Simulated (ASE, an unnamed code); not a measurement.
## Twisted 1T-TiS2 bilayer, 13.17° (114 atoms): a reference run and its variants

The cell holds 114 atoms: 38 Ti and 76 S. Its edges and angles: a = 14.864 Å, b = 14.864 Å, c = 20.860 Å, α = 90.0°, β = 90.0°, γ = 120.0°. It derives from TiS2 (1T-TiS2). 1T-TiS2 (a = 3.41 Å) under 1T-TiS2 (a = 3.41 Å), bilayer, commensurate cell of 19 unit cells a layer, twist 13.17 deg; facing planes 3.14 Å apart; 12 Å of vacuum; layers as built, displaced by a Gaussian of 0.01 Å. Regions: layer 1, 57 atoms (19 Ti and 38 S); layer 2, 57 atoms (19 Ti and 38 S). Vacuum lies along c.

Geometry: as in the input.

Reference run: Kohn-Sham DFT, PBE+D4, PAW (set soft_2), plane waves (unnamed code), cutoff 420 eV, Γ point, gaussian smearing of 0.025 eV.

```
r.m.s. force component : 0.1377 eV/Å
SCF cycles             : 12
time                   : 24 s on 16 threads of Arm Neoverse V2, shared host
```

Q: Estimate how much each variant changes the results, and its time and memory.
- band solver Davidson
- double precision throughout
- exchange-correlation on the plain grid
- looser SCF threshold
- tighter SCF threshold
- more empty bands
- Anderson mixing
- direct minimisation
- support functions low
- support functions medium
- support functions high
- support functions, mixed precision
- support functions, no search for missed states
- memory capped at 4.6 GiB

Each row is set against the plane-wave reference (Kohn-Sham DFT, PBE+D4, PAW (set soft_2), plane waves; r.m.s. force component 0.138 eV/Å). Energies are set beside the reference only for runs with its functional, potentials and electron count. Times are for 16 threads of Arm Neoverse V2, shared host.

```
                                           run  Δ force, r.m.s. (meV/Å)  share of r.m.s. force (%)  Δ energy (meV/atom)  cycles     time  host memory (GiB)
                                     reference                        -                          -                    -      12     24 s                5.7
                          band solver Davidson                    0.012                     0.0091                    0      14     58 s                6.3
                   double precision throughout                        0                     1.0e-4                    0      12     49 s                4.6
        exchange-correlation on the plain grid                    0.335                      0.243              -0.0029      12     21 s                5.4
                          looser SCF threshold                    0.288                      0.209               2.0e-4       7     15 s                5.7
                         tighter SCF threshold                    0.008                     0.0058                    0      15     25 s                5.7
                              more empty bands                    0.015                     0.0108                    0      13     23 s                6.4
                               Anderson mixing                    0.008                     0.0058                    0      13     21 s                5.7
                           direct minimisation                    0.009                     0.0064                    0       8  2.7 min                7.1
                         support functions low                    0.487                      0.354               -0.652      15     63 s                6.3
                      support functions medium                    0.463                      0.336               -0.653      16     70 s                6.5
                        support functions high                    0.356                      0.259               -0.794      27  5.6 min                 13
            support functions, mixed precision                    0.463                      0.336               -0.653      16     74 s                5.8
support functions, no search for missed states                    0.463                      0.336               -0.653      16     73 s                6.0
                      memory capped at 4.6 GiB                    0.004                     0.0032                    0      12     32 s                3.8
```

Double precision throughout had no effect here: forces stay within 0.002 meV/Å and the energy within 0.002 meV/atom. Among numerical settings that move the forces the force difference runs from 0.008 meV/Å (tighter SCF threshold) to 0.49 meV/Å (support functions low). At 114 atoms the fastest of the runs at a preset level, support functions low, takes 2.7 times the time of plane waves, in 15 SCF cycles against 12. Differences between support functions and plane waves include what basis error the plane-wave run still has. The main run has no spin polarisation, so moments on Ti can't form in it, and no Hubbard term.

[Logs are printed without paths, hosts, clocks, repeated set-up lines and the standing remarks that a program may print on its own settings, such as how far it seeks lower states.]

[Hosts, paths, dates, database ids (printed as entryN), source tags and the programs' standing remarks are cut or masked in the printed files.]
